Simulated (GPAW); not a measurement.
**Screening of a field by In2Se2 monolayer**

Aim: the dipole that a field along the normal induces in In2Se2 monolayer.

Main program and level: GPAW 26.7.0; GPAW, PAW setups; layer in a repeated cell with vacuum, relaxation of atoms and in-plane cell, in the first sound run; inputs show where later runs differ.

Most raw output is cut from this account.

### 1. The structure

The cell holds 4 atoms: 2 Se and 2 In. Its edges and angles: a = 4.134 Å, b = 4.134 Å, c = 19.143 Å, α = 90.0°, β = 90.0°, γ = 120.0°. Vacuum lies along c.

### 2. Relaxation

The atoms are relaxed first, since the surface dipole, and with it the work function, follows the positions of the outer layers.

The input, run.py:

```python
import json
import numpy as np
from ase import Atoms
from ase.filters import FrechetCellFilter
from ase.optimize import BFGS
from gpaw import GPAW, PW

slab = Atoms(
    ['Se', 'In', 'In', 'Se'],
    positions=[
        [-0.00000, 2.38677, 7.00000],
        [0.00000, 0.00000, 8.15145],
        [0.00000, 0.00000, 10.99145],
        [-0.00000, 2.38677, 12.14291]],
    cell=[[4.134, 0.0, 0.0], [-2.067, 3.58015, 0.0], [0.0, 0.0, 19.1429]],
    pbc=[True, True, True])

slab.calc = GPAW(mode=PW(600), xc='PBE', kpts={'size': (9, 9, 1), 'gamma': True},
                 occupations={'name': 'fermi-dirac', 'width': 0.05}, nbands='160%',
                 convergence={'density': 1e-05}, maxiter=200,
                 symmetry={'tolerance': 1e-3}, txt='slab.txt')
result = {}
# The in-plane cell is free; stress needs a cell that repeats along all three vectors
path = []
opt = BFGS(FrechetCellFilter(slab, mask=[1, 1, 0, 0, 0, 1]), maxstep=0.2)
opt.attach(lambda: path.append((slab.get_potential_energy(), slab.positions.tolist(), slab.get_forces().tolist())))
result['relaxed'] = bool(opt.run(fmax=0.02, steps=45))
result['path'] = path
result['cell'] = slab.cell.tolist()
print('in-plane lattice', slab.cell.cellpar().round(4)[[0, 1, 5]])
energy = slab.get_potential_energy()
fermi = slab.calc.get_fermi_level()
v = slab.calc.get_electrostatic_potential().mean((0, 1)) - fermi
n = slab.calc.get_pseudo_density().mean((0, 1))
L = slab.cell[2, 2]
z = np.arange(len(v)) * L / len(v)
low, high = slab.positions[:, 2].min(), slab.positions[:, 2].max()
below, above = np.interp([low - 4.8, high + 4.8], z, v)
slopes = [np.interp(x, z, np.gradient(v, z)) for x in (low - 4.8, high + 4.8)]
eps = np.array([[slab.calc.get_eigenvalues(k, s) for k in range(len(slab.calc.get_ibz_k_points()))]
                for s in range(slab.calc.get_number_of_spins())]) - fermi
top, bottom = eps[eps < 0].max(), eps[eps > 0].min()
dipole = slab.get_dipole_moment()[2]
print(f'energy {energy:.4f} eV, Fermi level {fermi:.4f} eV, dipole {dipole:.5f} e A')
print(f'potential 4.8 A off the faces, from the Fermi level: lower {below:.4f} eV, upper {above:.4f} eV')
print(f'slope of the potential there: lower {slopes[0]:.5f}, upper {slopes[1]:.5f} eV/A')
print(f'nearest levels on the mesh: {top:.4f} and {bottom:.4f} eV')
print('magnetic moment', round(slab.get_magnetic_moment(), 3))
result.update(energy=energy, fermi=fermi, dipole=dipole, below=below, above=above, slopes=slopes, edges=[top, bottom],
              z=z.tolist(), v=v.tolist(), n=n.tolist(), positions=slab.positions.tolist(),
              forces=slab.get_forces(apply_constraint=False).tolist(), moments=slab.get_magnetic_moments().tolist())
json.dump(result, open('result.json', 'w'))
```

Run with:

```
$ OMP_NUM_THREADS=1 OPENBLAS_NUM_THREADS=1 python run.py
```

Run time: 6.1 min. Hardware: 1 thread of Arm Neoverse V1, shared host; peak memory 0.41 GiB.

Numbers from this step:

- dipole along the normal: 1.97e-4 e·Å
- levels nearest the Fermi level on the mesh: -0.7800, 0.6451 eV from the Fermi level

The electrostatic potential energy of an electron (without an applied field's), less the Fermi level, planar mean oscillates, so the rows of the table below give means over windows of 1 Å about each position, cut where the curve ends. Its maxima inside the range that stand out by 2 % of the span (Å: eV): 7.5: -6.73, 9.6: 2.39, 11.6: -6.73. Its minima: 6.9: -13.0, 8.1: -12.3, 11.0: -12.3, 12.2: -13.0.

Electrostatic potential energy of an electron (without an applied field's), less the Fermi level, planar mean against z; means over each step:

```tsv
z (Å)	electrostatic potential energy of an electron (without an applied field's), less the Fermi level, planar mean (eV)
0	5.17
1	5.17
2	5.17
3	5.17
4	5.16
5	4.96
6	1.50
7	-9.81
8	-9.90
9	-1.06
10	0.232
11	-9.85
12	-9.78
13	-0.164
14	4.86
15	5.15
16	5.17
17	5.17
18	5.17
19	5.17
```

The pseudo valence density, planar mean oscillates, so the rows of the table below give means over windows of 1.71 Å about each position, cut where the curve ends. Its maxima inside the range that stand out by 2 % of the span (Å: e/Å³): 6.5: 0.267, 8.2: 0.956, 10.9: 0.956, 12.6: 0.267. Its minima: 6.8: 0.168, 9.6: 0.0750, 12.3: 0.168.

Pseudo valence density, planar mean against z; means over each step:

```tsv
z (Å)	pseudo valence density, planar mean (e/Å³)
2.56	1.4e-5
4.28	0.00203
5.98	0.127
7.70	0.543
9.41	0.143
11.12	0.555
12.82	0.168
14.54	0.00546
16.25	3.7e-5
```

The relaxation lowered the energy of the cell by 0.0612 eV (energies extrapolated to zero smearing; the optimiser's log prints free energies). The largest force left on a free atom is 0.010 eV/Å.

### 3. Plane waves, PBE

With the geometry fixed, the planar mean of the potential gives the vacuum level on each side.

This step: GPAW, PAW setups; slab in vacuum (GPAW 26.7.0).

The cell differs from the one that the last finished run ended in (c 19.143 → 19.372 Å).

Changes to run.py since step 2:

```diff
@@ -3,4 +3,2 @@
 from ase import Atoms
-from ase.filters import FrechetCellFilter
-from ase.optimize import BFGS
 from gpaw import GPAW, PW
@@ -10,22 +8,15 @@
     positions=[
-        [-0.00000, 2.38677, 7.00000],
-        [0.00000, 0.00000, 8.15145],
-        [0.00000, 0.00000, 10.99145],
-        [-0.00000, 2.38677, 12.14291]],
-    cell=[[4.134, 0.0, 0.0], [-2.067, 3.58015, 0.0], [0.0, 0.0, 19.1429]],
-    pbc=[True, True, True])
+        [-0.00000, 2.35402, 7.00000],
+        [0.00000, 0.00000, 8.27597],
+        [-0.00000, 0.00000, 11.09604],
+        [-0.00000, 2.35402, 12.37202]],
+    cell=[[4.07728, 0.0, 0.0], [-2.03864, 3.53103, 0.0], [0.0, 0.0, 19.372]],
+    pbc=[True, True, False])
 
-slab.calc = GPAW(mode=PW(600), xc='PBE', kpts={'size': (9, 9, 1), 'gamma': True},
+slab.calc = GPAW(mode=PW(400), xc='PBE', kpts={'size': (9, 9, 1), 'gamma': True},
                  occupations={'name': 'fermi-dirac', 'width': 0.05}, nbands='160%',
                  convergence={'density': 1e-05}, maxiter=200,
+                 poissonsolver={'dipolelayer': 'xy'},
                  symmetry={'tolerance': 1e-3}, txt='slab.txt')
 result = {}
-# The in-plane cell is free; stress needs a cell that repeats along all three vectors
-path = []
-opt = BFGS(FrechetCellFilter(slab, mask=[1, 1, 0, 0, 0, 1]), maxstep=0.2)
-opt.attach(lambda: path.append((slab.get_potential_energy(), slab.positions.tolist(), slab.get_forces().tolist())))
-result['relaxed'] = bool(opt.run(fmax=0.02, steps=45))
-result['path'] = path
-result['cell'] = slab.cell.tolist()
-print('in-plane lattice', slab.cell.cellpar().round(4)[[0, 1, 5]])
 energy = slab.get_potential_energy()
```

Run time: 31 s. Hardware: 1 thread; peak memory 0.22 GiB.

Numbers from this step:

```
dipole along the normal                    : 3.24e-4 e·Å
levels nearest the Fermi level on the mesh : -0.7786, 0.6438 eV from the Fermi level
upper work function                        : 5.168 eV
lower work function                        : 5.171 eV
upper ionisation energy                    : 5.946 eV
```

Table of electrostatic potential energy of an electron (without an applied field's), less the Fermi level, planar mean by z:

```tsv
z (Å)	electrostatic potential energy of an electron (without an applied field's), less the Fermi level, planar mean (eV)
0.0	5.17
0.5	5.17
1.0	5.17
1.5	5.17
2.0	5.17
2.5	5.17
3.0	5.17
3.5	5.17
4.0	5.16
4.5	5.15
5.0	5.07
5.5	4.72
6.0	3.20
6.5	-2.79
7.0	-13.0
7.5	-7.26
8.0	-10.2
8.5	-10.1
9.0	-1.37
9.5	2.14
10.0	1.70
10.5	-3.21
11.0	-11.8
11.5	-8.53
12.0	-8.72
12.5	-11.5
13.0	-0.485
13.5	3.81
14.0	4.86
14.5	5.10
15.0	5.15
15.5	5.16
16.0	5.17
16.5	5.17
17.0	5.17
17.5	5.17
18.0	5.17
18.5	5.17
19.0	5.17
```

Pseudo valence density, planar mean against z:

```tsv
z (Å)	pseudo valence density, planar mean (e/Å³)
0.00	0
0.65	1.2e-6
1.29	0
1.94	2.0e-6
2.58	3.5e-6
3.23	3.0e-5
3.87	1.8e-4
4.52	0.00119
5.38	0.0152
6.03	0.0956
6.67	0.263
7.32	0.340
7.96	0.659
8.61	0.535
9.26	0.106
9.90	0.0811
10.55	0.278
11.19	0.938
11.84	0.396
12.48	0.184
13.13	0.161
13.78	0.0287
14.64	0.00223
15.28	3.4e-4
15.93	5.1e-5
16.57	9.8e-6
17.22	0
17.87	1.5e-6
18.51	0
19.16	1.1e-6
```

The layer is gapped, so the Fermi level lies somewhere inside the gap, set by smearing and numerics, and these work functions are no property of the material; the band edges below the vacuum level are. The potential is flat to 1.8e-4 eV/Å where it is read, so the vacuum is wide enough.

### 4. Field on

A uniform field along the normal polarises the slab; the atoms stay fixed, so this is the electronic response alone.

Changes to run.py since step 3:

```diff
@@ -4,2 +4,3 @@
 from gpaw import GPAW, PW
+from gpaw.external import ConstantElectricField
 
@@ -19,2 +20,3 @@
                  poissonsolver={'dipolelayer': 'xy'},
+                 external=ConstantElectricField(-0.2, [0, 0, 1]),
                  symmetry={'tolerance': 1e-3}, txt='slab.txt')
```

Wall time 96 s (1 thread); peak memory 0.34 GiB.

Numbers from this step:

| Item | Value |
| --- | --- |
| dipole along the normal | -0.1156 e·Å |
| levels nearest the Fermi level on the mesh | -0.7787, 0.6436 eV from the Fermi level |
| potential below the slab, the applied field's own ramp left out | 4.446 eV from the Fermi level |
| potential above the slab, the applied field's own ramp left out | 5.899 eV from the Fermi level |

The electrostatic potential energy of an electron (without an applied field's), less the Fermi level, planar mean oscillates, so the rows of the table below give means over windows of 1 Å about each position, cut where the curve ends. Its maxima inside the range that stand out by 2 % of the span (Å: eV): 7.6: -7.11, 9.7: 2.39, 11.7: -6.35, 18.9: 5.90. Its minima: 7.0: -13.5, 8.3: -12.6, 11.1: -12.1, 12.4: -12.5.

Electrostatic potential energy of an electron (without an applied field's), less the Fermi level, planar mean against z; means over each step:

```tsv
z (Å)	electrostatic potential energy of an electron (without an applied field's), less the Fermi level, planar mean (eV)
0	4.72
1	4.45
2	4.45
3	4.45
4	4.44
5	4.31
6	1.81
7	-9.93
8	-9.99
9	-2.47
10	1.00
11	-9.16
12	-9.07
13	-1.19
14	5.43
15	5.87
16	5.90
17	5.90
18	5.90
19	5.81
```

The dipole is now -0.116 e Å, against 3.2e-4 in the run without a field.

### 5. Field on

Changes to run.py since step 4:

```diff
@@ -20,3 +20,3 @@
                  poissonsolver={'dipolelayer': 'xy'},
-                 external=ConstantElectricField(-0.2, [0, 0, 1]),
+                 external=ConstantElectricField(-0.1, [0, 0, 1]),
                  symmetry={'tolerance': 1e-3}, txt='slab.txt')
```

Run time: 96 s. Hardware: 1 thread; peak memory 0.34 GiB.

Numbers from this step:

```yaml
dipole_along_the_normal: -0.05778 e·Å
levels_nearest_the_fermi_level_on_the_mesh: -0.7786, 0.6438 eV from the Fermi level
potential_below_the_slab_the_applied_field_s_own_ramp_left_out: 4.807 eV from the Fermi level
potential_above_the_slab_the_applied_field_s_own_ramp_left_out: 5.533 eV from the Fermi level
```

Table of electrostatic potential energy of an electron (without an applied field's), less the Fermi level, planar mean by z:

```tsv
z (Å)	electrostatic potential energy of an electron (without an applied field's), less the Fermi level, planar mean (eV)
0.0	5.17
0.5	4.81
1.0	4.81
1.5	4.81
2.0	4.81
2.5	4.81
3.0	4.81
3.5	4.81
4.0	4.80
4.5	4.78
5.0	4.71
5.5	4.37
6.0	2.87
6.5	-3.08
7.0	-13.2
7.5	-7.46
8.0	-10.4
8.5	-10.2
9.0	-1.43
9.5	2.12
10.0	1.73
10.5	-3.13
11.0	-11.6
11.5	-8.36
12.0	-8.50
12.5	-11.2
13.0	-0.178
13.5	4.15
14.0	5.21
14.5	5.46
15.0	5.51
15.5	5.53
16.0	5.53
16.5	5.53
17.0	5.53
17.5	5.53
18.0	5.53
18.5	5.53
19.0	5.50
```

The dipole is now -0.0578 e Å, against 3.2e-4 in the run without a field.

### 6. In a field

Changes to run.py since step 5:

```diff
@@ -20,3 +20,3 @@
                  poissonsolver={'dipolelayer': 'xy'},
-                 external=ConstantElectricField(-0.1, [0, 0, 1]),
+                 external=ConstantElectricField(-0.05, [0, 0, 1]),
                  symmetry={'tolerance': 1e-3}, txt='slab.txt')
```

The job ended after 97 s (1 thread; peak memory 0.34 GiB).

The electrostatic potential energy of an electron (without an applied field's), less the Fermi level, planar mean oscillates, so the rows of the table below give means over windows of 1 Å about each position, cut where the curve ends. Its maxima inside the range that stand out by 2 % of the span (Å: eV): 7.6: -6.83, 9.7: 2.39, 11.7: -6.64. Its minima: 7.0: -13.1, 8.3: -12.4, 11.1: -12.3, 12.4: -12.9.

The electrostatic potential energy of an electron (without an applied field's), less the Fermi level, planar mean by z; means over each step:

```tsv
z (Å)	electrostatic potential energy of an electron (without an applied field's), less the Fermi level, planar mean (eV)
0	5.06
1	4.99
2	4.99
3	4.99
4	4.98
5	4.84
6	2.29
7	-9.56
8	-9.75
9	-2.38
10	0.960
11	-9.34
12	-9.40
13	-1.65
14	4.90
15	5.33
16	5.35
17	5.35
18	5.35
19	5.33
```

### 7. In a field

Changes to run.py since step 6:

```diff
@@ -20,3 +20,3 @@
                  poissonsolver={'dipolelayer': 'xy'},
-                 external=ConstantElectricField(-0.05, [0, 0, 1]),
+                 external=ConstantElectricField(0.05, [0, 0, 1]),
                  symmetry={'tolerance': 1e-3}, txt='slab.txt')
```

Run time: 96 s. Hardware: 1 thread; peak memory 0.34 GiB.

Table of electrostatic potential energy of an electron (without an applied field's), less the Fermi level, planar mean by z:

```tsv
z (Å)	electrostatic potential energy of an electron (without an applied field's), less the Fermi level, planar mean (eV)
0.0	5.17
0.5	5.35
1.0	5.35
1.5	5.35
2.0	5.35
2.5	5.35
3.0	5.35
3.5	5.35
4.0	5.34
4.5	5.33
5.0	5.24
5.5	4.89
6.0	3.37
6.5	-2.64
7.0	-12.8
7.5	-7.16
8.0	-10.1
8.5	-10.1
9.0	-1.34
9.5	2.15
10.0	1.68
10.5	-3.25
11.0	-11.8
11.5	-8.61
12.0	-8.82
12.5	-11.6
13.0	-0.636
13.5	3.65
14.0	4.68
14.5	4.92
15.0	4.97
15.5	4.98
16.0	4.99
16.5	4.99
17.0	4.99
17.5	4.99
18.0	4.99
18.5	4.99
19.0	5.00
```

### 8. In a field

Changes to run.py since step 7:

```diff
@@ -20,3 +20,3 @@
                  poissonsolver={'dipolelayer': 'xy'},
-                 external=ConstantElectricField(0.05, [0, 0, 1]),
+                 external=ConstantElectricField(0.1, [0, 0, 1]),
                  symmetry={'tolerance': 1e-3}, txt='slab.txt')
```

The job ended after 97 s (1 thread; peak memory 0.34 GiB).

The dipole is now 0.0578 e Å, against 3.2e-4 in the run without a field.

### 9. Field on

Changes to run.py since step 8:

```diff
@@ -20,3 +20,3 @@
                  poissonsolver={'dipolelayer': 'xy'},
-                 external=ConstantElectricField(0.1, [0, 0, 1]),
+                 external=ConstantElectricField(0.2, [0, 0, 1]),
                  symmetry={'tolerance': 1e-3}, txt='slab.txt')
```

Elapsed: 96 s, on 1 thread; peak memory 0.34 GiB.

The dipole is now 0.116 e Å, against 3.2e-4 in the run without a field.

### 10. In a field

Changes to run.py since step 9:

```diff
@@ -20,3 +20,3 @@
                  poissonsolver={'dipolelayer': 'xy'},
-                 external=ConstantElectricField(0.2, [0, 0, 1]),
+                 external=ConstantElectricField(0.3, [0, 0, 1]),
                  symmetry={'tolerance': 1e-3}, txt='slab.txt')
```

Wall time 96 s (1 thread); peak memory 0.34 GiB.

The dipole is now 0.173 e Å, against 3.2e-4 in the run without a field.

### 11. The series

The members are put on one axis.

This step: induced dipole against applied field (GPAW 26.7.0).

Dipole along the normal against field:

```tsv
field (V/Å)	dipole along the normal (e·Å)
-0.200	-0.116
-0.100	-0.0578
-0.050	-0.0289
0.000	3.2e-4
0.050	0.0289
0.100	0.0578
0.200	0.116
0.300	0.173
```

### 12. A changed run

One more run, with changed settings.

This step: GPAW, PAW setups; slab in vacuum (GPAW 26.7.0).

Changes to run.py since step 10:

```diff
@@ -18,5 +18,5 @@
                  occupations={'name': 'fermi-dirac', 'width': 0.05}, nbands='160%',
-                 convergence={'density': 1e-05}, maxiter=200,
+                 convergence={'density': 1e-05}, maxiter=50,
                  poissonsolver={'dipolelayer': 'xy'},
-                 external=ConstantElectricField(0.3, [0, 0, 1]),
+                 external=ConstantElectricField(1.5, [0, 0, 1]),
                  symmetry={'tolerance': 1e-3}, txt='slab.txt')
```

Elapsed: 2.3 min, on 1 thread; peak memory 0.34 GiB.

The run finished. A setting was moved off its sound value on purpose, so it serves as a test and not as the result.

The fault put into the input: a field far too strong (field = 1.5).

The two runs compared:

```tsv
quantity	this run	sound run	difference
dipole along the normal (e·Å)	0.91875	3.245e-4	0.918
```

One result that differs is the dipole along the normal, 0.919 e·Å against 3.2e-4 e·Å.

### 13. Outcome

```yaml
work_function_both_faces_fermi_level_placed_in_the_gap_by_the_smearing: 5.17 eV
ionisation_energy_from_the_upper_face_highest_filled_level_on_the_mesh: 5.95 eV
electron_affinity_from_the_upper_face_lowest_empty_kohn_sham_level_on_the_mesh: 4.52 eV
dipole_along_the_normal: 3.2e-4 e Å
induced_dipole_per_field: 0.578 e Å per V/Å
out_of_plane_polarisability_per_area_alpha_eps_0_a: 7.26 Å
```

What this shows: The field induces 0.578 e Å per V/Å, a polarisable thickness α/(ε0 A) of 7.26 Å beside 5.37 Å between the outermost nuclei. A perfect conductor would give the distance between its two image planes; a dielectric of thickness t gives t(1 - 1/ε). The levels nearest the Fermi level on the mesh lie 1.42 eV apart, so the slab is gapped there: the smearing puts the Fermi level inside the gap, and from either face the ionisation energy is the work function plus 0.78 eV. Both are Kohn-Sham levels on the mesh, and semilocal gaps are too small, so the affinity tends to come out too large and the ionisation energy too small. The induced dipole is linear in the field over this range. The small printed dipole stands for a step of -4.1 meV from the lower to the upper face, and the probes find -2.7 meV; values this small are near the numerical noise of both. The layer's cell and atoms come from the relaxation; spin-orbit coupling and temperature are left out.

[Logs are printed without paths, hosts, clocks, repeated set-up lines and the standing remarks that a program may print on its own settings, such as how far it seeks lower states.]

[Hosts, paths, dates, database ids (printed as entryN), source tags and the programs' standing remarks are cut or masked in the printed files.]
